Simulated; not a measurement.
# What other settings do to the phonons of Ta2N monolayer, part 2 of 2

Aim: a phonon run on Ta2N monolayer at the usual settings, then tests of other inputs against it.

DFT PBEsol, scalar-relativistic, plane waves, PAW; PAW set soft_1.

So far, highest frequency on the path or at a solved wavevector (cm⁻¹): step 3 (the dispersion) 587.

## 5. Test: a typed displacement of 0.08 Å

The change under test: a typed displacement of 0.08 Å. A short step drowns in force noise and a long one picks up anharmonic terms. Against the base run the input also has finite displacements, to which this key belongs, in place of linear response, in a 2×2×1 supercell.

input.yaml reads:

```yaml
crystal:
  lattice:
    - [3.0681275535, 0.0, 0.0]
    - [-1.5340637768, 2.6570764034, 0.0]
    - [0.0, 0.0, 28.6]
  atoms:
    - { symbol: "N", position: [0.0, 0.0, 0.3496503497] }
    - { symbol: Ta, position: [0.3333333333, 0.6666666667, 0.3899813597] }
    - { symbol: Ta, position: [0.6666666667, 0.3333333333, 0.3093193397] }
  periodic: [true, true, false]
kpoints:
  mp_grid: { grid: [18, 18, 1] }
hamiltonian:
  xc: pbesol
  pseudopotentials: { kind: paw, paw: { folder: soft_1 }, xc_functional: pbe }
scf:
  occupations: { method: methfessel_paxton, width: 0.2 }
output:
  eigenvalues: true
phonons:
  method: fd
  supercell: [2, 2, 1]
  temperatures: { t_max: 1000, t_step: 50 }
  qpath:
    path:
      - [0.0, 0.0, 0.0]
      - [0.5, 0.0, 0.0]
      - [0.33333333, 0.33333333, 0.0]
      - [0.0, 0.0, 0.0]
    npoints: 10
  amplitude: 0.08
```

Launch:

```sh
$ dft run input.yaml --threads 4 --pin off --max-ram 16384MiB --backend cpu --events-out ev --progress --plain --runs-dir out
```

Numbers of over 12 decimals in the logs are rounded to 6 here.

Output:

```text
Engine: dft, aarch64-unknown-linux-gnu
Pseudopotentials: kind: paw
Pseudopotential: N, paw, valence charge 5, recommended cutoff 420 eV (normal), soft_1/N.paw
Pseudopotential: Ta, paw, valence charge 13, recommended cutoff 420 eV (normal), soft_1/Ta.paw
Functional definition: PBEsol
  exchange = pbesol_x
  correlation = pbesol_c
Crystal: 12 atoms, lattice volume = 932.617 Å³
Basis set: ecut = 420 eV, 18173 PW (Γ), exchange–correlation on 90×90×384 points (8 copies of the dense FFT grid, shifted against one another)
Bands: 80, of which v1, the nominal top of the filled ones, is band 62 counted from 1 (61 counted from 0)
Symmetry: 48 space group operations
k-points: 12 of 81
Non-local potential: N, projectors of the file, l = 0: 2, l = 1: 2, l = 2: 1
Non-local potential: Ta, projectors of the file, l = 0: 3, l = 1: 2, l = 2: 2, l = 3: 1
PAW form: soft (Blöchl's): semilocal exchange-correlation on the pseudo side does not see the compensation charge
PAW frozen core: N, regenerated for the run's functional, and the local potential with it (the file was generated under x = pbe(κ = 0.804, μ = 0.219515), c = pbe(β = 0.066725))
PAW frozen core: Ta, regenerated for the run's functional, and the local potential with it (the file was generated under x = pbe(κ = 0.804, μ = 0.219515), c = pbe(β = 0.066725))
PAW one-centre angular grid: N, 110 points (default); XC on 64 Gauss nodes
PAW one-centre angular grid: Ta, 590 points (default); XC on 64 Gauss nodes
Initial density: handed on by an earlier stage of this run
Initial wavefunctions: those handed on with the density
Functional: x = pbesol(κ = 0.804, μ = 0.123457), c = pbesol(β = 0.046)
SCF iter   1: F=—  HF=-79971.418746 eV  |F-HF|=—  |Δ(HF+E_count)|=         —  Δρ=1.37e-7  dr2=1.61e-10  ethr=8.06e-12  ⟨swp⟩=3.7  Hψ=2352  notcnv=0  defer=9
preconditioner: auto → LDOS  [metal: Δε(μ)=0.111 eV  Ē_g=7.813 eV  σ=0.200 eV  W_gap=0.43  n_scr=106 (ndim 8)  ℏωp=9.4 eV  f_vac=0.746  D(μ)=5.22/eV (n_scr^D=8)  β→1.0]
SCF iter   2: F=-79971.418746 eV  HF=-79971.418746 eV  |F-HF|=2.91e-11  |Δ(HF+E_count)|=   1.73e-9  S|Δr|=    0.00e0  Δρ=6.11e-8  dr2=4.10e-11  ethr=1.00e-12  ⟨swp⟩=12.6  Hψ=4942  notcnv=0
SCF 1 converged in 2 iterations: F = -79971.418746 eV  dr2 = 4.10e-11
[...]
phonons: the bands overlap, so this run is a metal and interpolates without the dipole-dipole term. If the crystal is really an insulator or semiconductor, its LO-TO splitting is missing
Symmetry: 2 space group operations
k-points: 25 of 81 (time reversal used)
[...]
SCF 2 converged in 9 iterations: F = -79971.371760 eV  dr2 = 7.62e-11
[...]
Symmetry: 6 space group operations
k-points: 12 of 81 (time reversal used)
[...]
SCF 3 converged in 10 iterations: F = -79971.369039 eV  dr2 = 1.40e-11
[...]
SCF 4 converged in 9 iterations: F = -79971.369039 eV  dr2 = 7.00e-12
[...]
SCF 5 converged in 10 iterations: F = -79971.374587 eV  dr2 = 2.44e-11
[...]
SCF 6 converged in 9 iterations: F = -79971.364212 eV  dr2 = 5.95e-12
[...]
the harmonic batch is solved at displacements of 0.04 Å and a dr2 threshold of 1.0e-9 eV too, to whose constants those of the typed 0.08 Å and 1.0e-9 eV are held (scf.occupations.method, Limitations)
[...]
SCF 7 converged in 2 iterations: F = -79971.418746 eV  dr2 = 4.10e-11
[...]
SCF 8 converged in 9 iterations: F = -79971.407034 eV  dr2 = 1.91e-11
```

The job ended after 4 min (4 threads of Arm Neoverse V2, shared host; peak memory 2.8 GiB).

The run was cut off at the time limit after its SCF cycle had converged; no result of it is taken.

The program's message: “Warning: R”

## 6. Test: Gaussian smearing 0.01 eV

The change under test: Gaussian smearing 0.01 eV. Smearing changes how the states near the Fermi level or the gap screen a displacement. Against the base run the input also has a 2×2×1 q mesh.

Edit input.yaml of step 5 so:

```diff
@@ -16,3 +16,3 @@
 scf:
-  occupations: { method: methfessel_paxton, width: 0.2 }
+  occupations: { method: gaussian, width: 0.01 }
 output:
@@ -20,4 +20,4 @@
 phonons:
-  method: fd
-  supercell: [2, 2, 1]
+  method: dfpt
+  qmesh: [2, 2, 1]
   temperatures: { t_max: 1000, t_step: 50 }
@@ -30,2 +30 @@
     npoints: 10
-  amplitude: 0.08
```

Output:

```text
[...]
Crystal: 3 atoms, lattice volume = 233.154 Å³
Basis set: ecut = 420 eV, 4535 PW (Γ), exchange–correlation on 48×48×384 points (8 copies of the dense FFT grid, shifted against one another)
Bands: 20, of which v1, the nominal top of the filled ones, is band 16 counted from 1 (15 counted from 0)
Symmetry: 12 space group operations
k-points: 37 of 324 (irreducible under 6 space group operations, time reversal used)
[...]
SCF iter   1: F=—  HF=-19995.308759 eV  |F-HF|=—  |Δ(HF+E_count)|=         —  Δρ=4.86e-2  dr2=1.20e1  ethr=3.10e-3  ⟨swp⟩=13.1  Hψ=6152  notcnv=0
[...]
SCF iter  13: F=-19992.854185 eV  HF=-19992.854185 eV  |F-HF|=7.28e-12  |Δ(HF+E_count)|=  2.47e-10  Δρ=1.53e-8  dr2=3.44e-13  ethr=1.00e-12  ⟨swp⟩=18.1  Hψ=6255  notcnv=0
SCF 1 converged in 13 iterations: F = -19992.854185 eV  dr2 = 3.44e-13
[...]
SCF converged after 13 iterations
Free energy (F): -19992.854185 eV
[...]
Internal energy: -19992.853817 eV  (E = F + TS)
E sigma→0 (E₀):  -19992.854001 eV
Entropy (-TS):   -0.000368 eV (-0.123 meV/atom)
Fermi energy:    -4.865842 eV
[...]
--- Band table (eV; the first three rows and the last of 37) ---
  k-point 0: bands = [... 12 lower, -7.5627, -5.9369, -5.7238, -5.5931, -5.5931, -3.4508, -3.4248, -3.4248]
  k-point 1: bands = [... 12 lower, -7.4393, -6.0883, -5.7245, -5.6614, -5.5214, -3.8749, -3.4796, -2.8599]
  k-point 2: bands = [... 12 lower, -7.1527, -6.4483, -6.0380, -5.5125, -5.3147, -3.9821, -3.5301, -2.8932]
  k-point 36: bands = [... 12 lower, -6.3712, -6.3683, -6.3683, -4.5569, -3.3846, -3.3846, -1.5876, -1.5876]
[...]
ASR residual: 2.392e-5 → 0.000e0 eV/Å²; symmetrization residual: 3.453e-6 eV/Å²
[...]
ASR residual per site (eV/Å²): 2.39e-5 5.80e-6 3.27e-6
  Γ frequencies (cm⁻¹): 0.00 0.00 0.00 103.26 103.26 162.98 543.49 543.49 586.27
--- Phonons (arbitrary-q DFPT): 2 irreducible q on the 2×2×1 mesh ---
[...]
interpolated dispersion: 31 rows × 9 modes
[...]
zero-point energy: 0.143734 eV/cell   skipped modes (ω ≤ 0): 3   left out of the sums: 5.79e-4 of the cell's modes: C_V's classical limit lies that fraction below 3 k_B per atom; for a crystal, a wire or a layer, F and S can be off by more, and a phonons.interpolated_qmesh denser along its periods is the remedy for the sampling
```

The job ended after 2.8 min (4 threads; peak memory 1.3 GiB).

Numbers from this step:

```yaml
sum_rule_residual_before_enforcement: 2.39e-5 eV/Å²
lowest_frequency_on_the_path: 0 cm⁻¹
highest_frequency_on_the_path_or_at_a_solved_wavevector: 586.3 cm⁻¹
mean_frequency: 257.7 cm⁻¹
highest_optical_mode_at_the_zone_centre_no_lo_to_term: 586.3 cm⁻¹
lowest_optical_zone_centre_mode: 103.3 cm⁻¹
lowest_mode_on_the_q_mesh_acoustic_modes_at_gamma_apart: 90.54 cm⁻¹
edges_of_the_widest_gap_between_branches_on_path_and_mesh: 187.7, 490.6 cm⁻¹
```

Frequencies (cm⁻¹) solved at each irreducible wavevector; negative means imaginary. Frequencies by wavevector, by row:

| q in reciprocal lattice units | star | mode 1 | mode 2 | mode 3 | mode 4 | mode 5 | mode 6 | mode 7 | mode 8 | mode 9 |
| --- | --- | --- | --- | --- | --- | --- | --- | --- | --- | --- |
| 0 0 0 | 1 | 0 | 0 | 0 | 103.3 | 103.3 | 163 | 543.5 | 543.5 | 586.3 |
| 0 -0.5 0 | 3 | 90.5 | 114.8 | 116.2 | 125 | 135.2 | 187.7 | 490.6 | 526.2 | 577.7 |

Patterns of degenerate modes are one choice out of their space. Modes at Γ, with each element's share of the kinetic energy:

| mode | frequency (cm⁻¹) | symmetry | N % | Ta % |
| --- | --- | --- | --- | --- |
| 1 | 0.0 | acoustic | 4 | 96 |
| 2 | 0.0 | acoustic | 4 | 96 |
| 3 | 0.0 | acoustic | 4 | 96 |
| 4 | 103.3 | Eg | 0 | 100 |
| 5 | 103.3 | Eg | 0 | 100 |
| 6 | 163.0 | A1g | 0 | 100 |
| 7 | 543.5 | Eu | 96 | 4 |
| 8 | 543.5 | Eu | 96 | 4 |
| 9 | 586.3 | A2u | 96 | 4 |

With Gaussian smearing 0.01 eV the modes at Γ move by up to 26.0 cm⁻¹.

## 7. Outcome

- highest optical mode at the zone centre (no LO-TO term), base: 587 cm⁻¹
- lowest optical zone-centre mode, base: 121 cm⁻¹
- highest optical mode at the zone centre (no LO-TO term), Gaussian smearing 0.01 eV: 586 cm⁻¹
- lowest optical zone-centre mode, Gaussian smearing 0.01 eV: 103 cm⁻¹

What this shows: Of the tests that ran, the largest move (26.0 cm⁻¹) comes with Gaussian smearing 0.01 eV. With one atom moved the modes at Γ move by up to 5.0 cm⁻¹, and the result is not to be trusted. With a typed displacement of 0.08 Å the run was stopped at its time limit after 240 s, which says nothing on the setting. With Gaussian smearing 0.01 eV the modes at Γ move by up to 26.0 cm⁻¹. With no gap, or one that is small against the smearing, the frequencies hang on the k mesh and the smearing, most of all near Kohn anomalies. The phonon runs are without spin polarisation, although the cell has an odd electron count. In a sheet or slab the interpolated bending branch near Γ is rough, since the rotational sum rule isn't imposed. Spin-orbit coupling is left out, which can matter for the heavy elements here. The PAW files were made for PBE and serve the other functionals too. A phonon run warned that its eigensolver left some bands unconverged in a pass. The starting cell was built on a prototype and not taken from a measurement. These are harmonic frequencies at zero temperature: anharmonic shifts, linewidths and thermal expansion are left out.

[Logs are printed without paths, hosts, clocks, repeated set-up lines and the standing remarks that a program may print on its own settings, such as how far it seeks lower states.]

[Hosts, paths, dates, database ids (printed as entryN), source tags and the programs' standing remarks are cut or masked in the printed files.]
